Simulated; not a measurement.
# Metal on semiconductor: SiC/AlN/Zr, part 3 of 3

Aim: where the metal's Fermi level sits in the semiconductor's gap in SiC/AlN/Zr, and what the stack passes. The semiconductor is SiC zinc blende(111), undoped, with its far face capped by hydrogen, and the metal is Zr hcp(0001), with AlN wurtzite(0001) between them (whole bilayers). After relaxation the nearest pair at the metal is Zr–Al at 3.11 Å, at a slant. The common net has a side of 3.097 Å, which strains the semiconductor by +0.0 %, the layer between by -1.1 % and the metal by -4.1 %, against typed lattice constants near PBE's. The first steps treat the bulk crystals alone.

PBE DFT, plane waves, PAW files (the session's first sound run).

So far, transmission at the Fermi level (a spin, zone mean): step 5 (the contact's transmission, atomic planes in the barrier 4 …) 0.00557; step 6 (35 atoms, atomic planes in the barrier 8, gap between the …) 3.0e-5. Also channels of the lower lead: step 5 0.0278.

## 9. The first cell with another functional

This step: LDA DFT, plane waves, PAW files; ballistic transmission by layer matching between semi-infinite leads.

System of this step: SiC/AlN/Zr. The cell holds 31 atoms: 7 C, 7 Si, 2 N, 2 Al, 12 Zr and 1 H. Its edges and angles: a = 3.097 Å, b = 3.097 Å, c = 68.116 Å, α = 90.0°, β = 90.0°, γ = 120.0°. Regions: left electrode, 14 atoms (7 C and 7 Si); barrier, 4 atoms (2 N and 2 Al); right electrode, 12 atoms (12 Zr). Vacuum lies along c.

The first cell is run again with another functional of like gap, which tests the alignment more than the gap.

input.yaml reads:

```yaml
crystal:
  lattice:
    - [3.097, 0.0, 0.0]
    - [-1.5485, 2.6820806755, 0.0]
    - [0.0, 0.0, 68.1155164105]
  atoms:
    - { symbol: C, position: [0.66666667, 0.33333333, 0.1189156367] }
    - { symbol: Si, position: [0.0, 0.0, 0.1281955976] }
    - { symbol: C, position: [0.0, 0.0, 0.156038932] }
    - { symbol: Si, position: [0.33333333, 0.66666667, 0.165318893] }
    - { symbol: C, position: [0.33333333, 0.66666667, 0.1931622273] }
    - { symbol: Si, position: [0.66666667, 0.33333333, 0.2024421883] }
    - { symbol: C, position: [0.66666667, 0.33333333, 0.2302855226] }
    - { symbol: Si, position: [0.0, 0.0, 0.2395654836] }
    - { symbol: C, position: [0.0, 0.0, 0.2674088179] }
    - { symbol: Si, position: [0.33333333, 0.66666667, 0.2766887789] }
    - { symbol: C, position: [0.33333333, 0.66666667, 0.3045321132] }
    - { symbol: Si, position: [0.66666667, 0.33333333, 0.3138120742] }
    - { symbol: C, position: [0.66666667, 0.33333333, 0.3418989486] }
    - { symbol: Si, position: [0.0, 0.0, 0.35046387] }
    - { symbol: "N", position: [0.0, 0.0, 0.3770966883] }
    - { symbol: Al, position: [0.33333333, 0.66666667, 0.3869923921] }
    - { symbol: "N", position: [0.33333333, 0.66666667, 0.414424197] }
    - { symbol: Al, position: [0.0, 0.0, 0.4247691561] }
    - { symbol: Zr, position: [0.33333333, 0.66666667, 0.4621091868] }
    - { symbol: Zr, position: [0.66666667, 0.33333333, 0.5006181701] }
    - { symbol: Zr, position: [0.33333333, 0.66666667, 0.5406323552] }
    - { symbol: Zr, position: [0.66666667, 0.33333333, 0.5802546935] }
    - { symbol: Zr, position: [0.33333333, 0.66666667, 0.6198770319] }
    - { symbol: Zr, position: [0.66666667, 0.33333333, 0.6594993703] }
    - { symbol: Zr, position: [0.33333333, 0.66666667, 0.6991217086] }
    - { symbol: Zr, position: [0.66666667, 0.33333333, 0.738744047] }
    - { symbol: Zr, position: [0.33333333, 0.66666667, 0.7783663853] }
    - { symbol: Zr, position: [0.66666667, 0.33333333, 0.8179887237] }
    - { symbol: Zr, position: [0.33333333, 0.66666667, 0.8576110621] }
    - { symbol: Zr, position: [0.66666667, 0.33333333, 0.8972334004] }
    - { symbol: H, position: [0.66666667, 0.33333333, 0.1027665996] }
kpoints:
  mp_grid: { grid: [12, 12, 1] }
scf:
  occupations: { method: fermi_dirac, width: 0.1 }
  max_iter: 150
hamiltonian:
  xc: lda
efield:
  axis: 3
  dipole_correction: true
output:
  transmission:
    kmesh: [18, 18]
    e_range: [-2.5, 2.5]
    de: 0.05
    leads: [[5, 7], [24, 26]]
  dos: { projected: true, e_range: [-6, 5], de: 0.05 }
  write_potential: true
  write_density: true
  volumetric_format: npy
```

Started as:

```console
$ dft run input.yaml --threads 4 --pin off --max-ram 16384MiB --backend cpu --events-out ev --progress --plain --runs-dir out
```

It took 4.6 min on 4 threads of Arm Neoverse V1, shared host; peak memory 2.9 GiB.

Numbers from this step:

```
free energy                                         : -56688.4316 eV
Fermi energy                                        : 9.627 eV
transmission at the Fermi level (a spin, zone mean) : 0.005407
channels of the upper lead                          : 0.6451
potential step in the lower lead                    : 123.5 meV
potential step in the upper lead                    : 6.9 meV
```

One spin. The transmission, zone mean by energy, zero at the Fermi level:

energy (eV), transmission, zone mean and a bar:
```
   -2.400      0.009 ##
   -2.200      0.004 #
   -2.000      0.001 
   -1.800      0.000 
   -1.600      0.000 
   -1.400      0.000 
   -1.200      0.000 
   -1.000      0.000 
   -0.800      0.000 
   -0.600      0.000 
   -0.400      0.000 
   -0.200      0.000 
    0.000      0.005 #
    0.150      0.020 #####
    0.200      0.016 ####
    0.400      0.000 
    0.600      0.021 #####
    0.800      0.021 #####
    1.000      0.024 ######
    1.200      0.023 #####
    1.400      0.025 ######
    1.600      0.029 #######
    1.800      0.045 ###########
    2.000      0.095 ######################
    2.100      0.128 ##############################
    2.200      0.118 ############################
    2.400      0.099 #######################
```

One spin. Open channels, zone mean against energy, zero at the Fermi level:

| energy (eV) | lower lead | upper lead |
| --- | --- | --- |
| -2.50 | 0.972 | 1 |
| -2.35 | 0.769 | 0.833 |
| -2.25 | 0.676 | 0.769 |
| -2.10 | 0.565 | 0.880 |
| -1.95 | 0.435 | 0.830 |
| -1.80 | 0.287 | 0.664 |
| -1.70 | 0.157 | 0.627 |
| -1.55 | 0.0648 | 0.552 |
| -1.40 | 0 | 0.664 |
| -1.30 | 0 | 0.769 |
| -1.15 | 0 | 0.880 |
| -1.00 | 0 | 0.972 |
| -0.90 | 0 | 1.18 |
| -0.75 | 0 | 1.21 |
| -0.60 | 0 | 1.36 |
| -0.45 | 0 | 1.01 |
| -0.35 | 0 | 0.917 |
| -0.20 | 0 | 0.738 |
| -0.05 | 0.00926 | 0.645 |
| 0.00 | 0.0278 | 0.645 |
| 0.05 | 0.0278 | 1.16 |
| 0.20 | 0.0648 | 1.20 |
| 0.35 | 0.120 | 1.23 |
| 0.45 | 0.139 | 1.23 |
| 0.60 | 0.176 | 1.25 |
| 0.75 | 0.176 | 1.20 |
| 0.90 | 0.231 | 1.01 |
| 1.00 | 0.306 | 0.861 |
| 1.15 | 0.343 | 0.849 |
| 1.30 | 0.343 | 0.849 |
| 1.40 | 0.361 | 1.05 |
| 1.55 | 0.472 | 0.960 |
| 1.70 | 0.528 | 1.15 |
| 1.80 | 0.602 | 1.09 |
| 1.95 | 0.602 | 1.27 |
| 2.10 | 0.639 | 1.24 |
| 2.25 | 0.769 | 1.15 |
| 2.35 | 0.843 | 1.11 |
| 2.50 | 0.898 | 1.22 |

Transmission over k1 and k2. At 0.0000 eV from the Fermi level.

Ten even steps from '0' (0.000) to '9' (0.213):
```
080000000800000000
000000000000000000
000000000000000000
000000000000000000
000000000000000000
000000000000000000
000000000000000000
000000000000000000
980000000000000008
000000000000000000
000000000000000000
000000000000000000
000000000000000000
000000000000000000
000000000000000000
000000000000000000
000000000800000008
900000000900000000
```
Columns: k1 (b1) from -0.5 to 0.444; rows upwards: k2 (b2) from -0.5 to 0.444.

Projected DOS an atom over height of the atomic layer and energy from the Fermi level. Layers: H C Si C Si C Si C Si C Si C Si C Si N Al N Al Zr Zr Zr Zr Zr Zr Zr Zr Zr Zr Zr Zr; projections on atoms miss part of the total, and the computed bands can run out at the top of the range; a column is the mean of 2 neighbouring layers, the last of those left over.

Values in states/eV, 22 rows by 16 columns, each cell a mean:
```
0.09 0.12 0.14 0.16 0.15 0.13 0.13 0.13 0.17 0.71 0.98 0.88 0.91 0.89 0.97 1.25
0.03 0.09 0.12 0.11 0.12 0.14 0.13 0.15 0.14 0.81 1.33 1.27 1.24 1.27 1.32 1.29
0.02 0.06 0.10 0.09 0.10 0.13 0.16 0.19 0.10 0.60 1.17 1.17 1.19 1.18 1.10 1.00
0.01 0.04 0.06 0.06 0.06 0.07 0.06 0.07 0.05 0.59 1.17 1.33 1.31 1.33 1.25 1.29
0.01 0.02 0.05 0.06 0.05 0.05 0.07 0.08 0.06 0.84 1.61 1.58 1.59 1.55 1.57 1.86
0.00 0.01 0.02 0.02 0.03 0.06 0.07 0.07 0.05 0.79 1.54 1.67 1.67 1.70 1.43 2.05
0.00 0.00 0.00 0.01 0.01 0.03 0.04 0.04 0.04 0.56 0.86 0.79 0.77 0.80 0.99 2.10
0.00 0.00 0.00 0.00 0.00 0.00 0.00 0.01 0.04 0.75 1.32 1.26 1.27 1.23 1.17 1.31
0.00 0.00 0.00 0.00 0.00 0.00 0.00 0.01 0.12 0.72 1.27 1.36 1.38 1.39 1.50 1.64
0.01 0.01 0.00 0.00 0.00 0.00 0.00 0.00 0.07 0.63 1.41 1.37 1.35 1.34 1.27 1.23
0.16 0.10 0.08 0.07 0.04 0.01 0.00 0.01 0.08 0.68 0.84 0.86 0.88 0.89 0.85 0.91
0.21 0.22 0.28 0.28 0.23 0.11 0.03 0.01 0.10 0.93 1.37 1.37 1.35 1.35 1.39 1.18
0.29 0.39 0.41 0.39 0.33 0.23 0.08 0.02 0.08 0.69 1.22 1.20 1.19 1.19 1.26 1.05
0.34 0.52 0.55 0.54 0.51 0.44 0.23 0.08 0.33 0.37 1.01 0.99 0.98 1.02 0.98 0.54
0.33 0.58 0.53 0.46 0.53 0.52 0.39 0.14 0.47 0.19 0.45 0.49 0.51 0.48 0.44 0.30
0.30 0.59 0.50 0.51 0.55 0.54 0.52 0.26 0.66 0.19 0.19 0.22 0.24 0.24 0.19 0.21
0.36 0.67 0.47 0.56 0.48 0.58 0.60 0.31 0.50 0.14 0.18 0.17 0.17 0.16 0.18 0.14
0.31 0.59 0.54 0.57 0.57 0.52 0.62 0.65 0.53 0.14 0.11 0.12 0.13 0.13 0.10 0.08
0.32 0.49 0.55 0.53 0.56 0.52 0.60 0.76 0.75 0.18 0.10 0.09 0.08 0.09 0.10 0.06
0.36 0.40 0.45 0.40 0.41 0.50 0.46 0.64 0.66 0.17 0.08 0.08 0.08 0.08 0.08 0.02
0.32 0.32 0.39 0.35 0.38 0.43 0.49 0.73 0.46 0.13 0.02 0.04 0.05 0.05 0.02 0.00
0.44 0.34 0.35 0.38 0.42 0.38 0.44 0.67 0.40 0.17 0.00 0.00 0.00 0.00 0.00 0.00
```
Columns: height of the atomic layer (Å) from 7.55 to 61.1 (not evenly spaced); rows upwards: energy from the Fermi level (eV) from -6 to 2.35.

The semiconductor's channels close between -1.50 and -0.15 eV. In the worse lead the potential repeats within 124 meV, which the program flags as too much for a lead, so a field runs through the lead, as a polar stacking gives, or the lead is short. At one or more of this run's solves the program warned of density in the dipole ramp over its bound, where dipole, forces and levels can be off.

## 10. A check of the settings

This step: PBE DFT, plane waves, PAW files; ballistic transmission by layer matching between semi-infinite leads; changed: kpoints.mp_grid.grid = [15, 15, 1], total_charge = -1, magnetization = null.

This run repeats an earlier one, its twin (the mis run, 4 atomic planes between the electrodes), with two settings changed (kpoints.mp_grid.grid, total_charge; files written aside). It is meant to test whether the SCF mesh is converged and what a charged cell does. Where the input is shown as a difference, that is against the step before, not the twin.

Changes to input.yaml since step 9:

```diff
@@ -38,3 +38,3 @@
 kpoints:
-  mp_grid: { grid: [12, 12, 1] }
+  mp_grid: { grid: [15, 15, 1] }
 scf:
@@ -43,3 +43,3 @@
 hamiltonian:
-  xc: lda
+  xc: pbe
 efield:
@@ -57 +57,2 @@
   volumetric_format: npy
+total_charge: -1
```

Elapsed: 0.03 s, on 4 threads; peak memory 0.032 GiB.

The input was rejected at the start.

The program's message: “Error: efield: with total_charge ≠ 0 without external_charges — the saw-weighted dipole of a charged cell depends on the ramp position (the isolated-slab reference a dipole correction restores does no …”

## 11. Results

```
valence edge of the semiconductor lead against the Fermi level, 4 planes     : -1.55 eV
conduction edge of the semiconductor lead against the Fermi level, 4 planes  : -0.15 eV
valence edge of the semiconductor lead against the Fermi level, 8 planes     : -1.55 eV
conduction edge of the semiconductor lead against the Fermi level, 8 planes  : -0.15 eV
valence edge of the semiconductor lead against the Fermi level, 12 planes    : -1.55 eV
conduction edge of the semiconductor lead against the Fermi level, 12 planes : -0.15 eV
valence edge of the semiconductor lead against the Fermi level, LDA          : -1.50 eV
conduction edge of the semiconductor lead against the Fermi level, LDA       : -0.15 eV
```

What this shows: The metal's Fermi level lies inside the conduction band of the semiconductor (edges at -1.55 and -0.15 eV), so no Schottky barrier is left for electrons in the semiconductor, and the layer between limits the current. The edges are read from the typed mesh and energy grid, to 0.05 eV at best; the semiconductor's potential still steps by 124 meV a period, so they depend on where the lead is cut. Adding 8 atomic planes to the layer under the metal moves the conduction edge by +0.00 eV, about one grid step or less. LDA moves the edges to -1.50 and -0.15 eV, 1.35 eV apart on the grid against 1.40 eV. The semiconductor is undoped and only a few nanometres thick, with its far face capped by hydrogen. A semilocal functional narrows gaps, and the two barriers add up to the gap, so their sum is too small. No spin-orbit coupling, phonons, disorder or image charges enter; the interfaces are ordered, one cell wide and lattice-matched by strain. Semilocal gaps are too small, which can bring a band edge of the barrier nearer to the Fermi level than it is.

[Logs are printed without paths, hosts, clocks, repeated set-up lines and the standing remarks that a program may print on its own settings, such as how far it seeks lower states.]

[Hosts, paths, dates, database ids (printed as entryN), source tags and the programs' standing remarks are cut or masked in the printed files.]
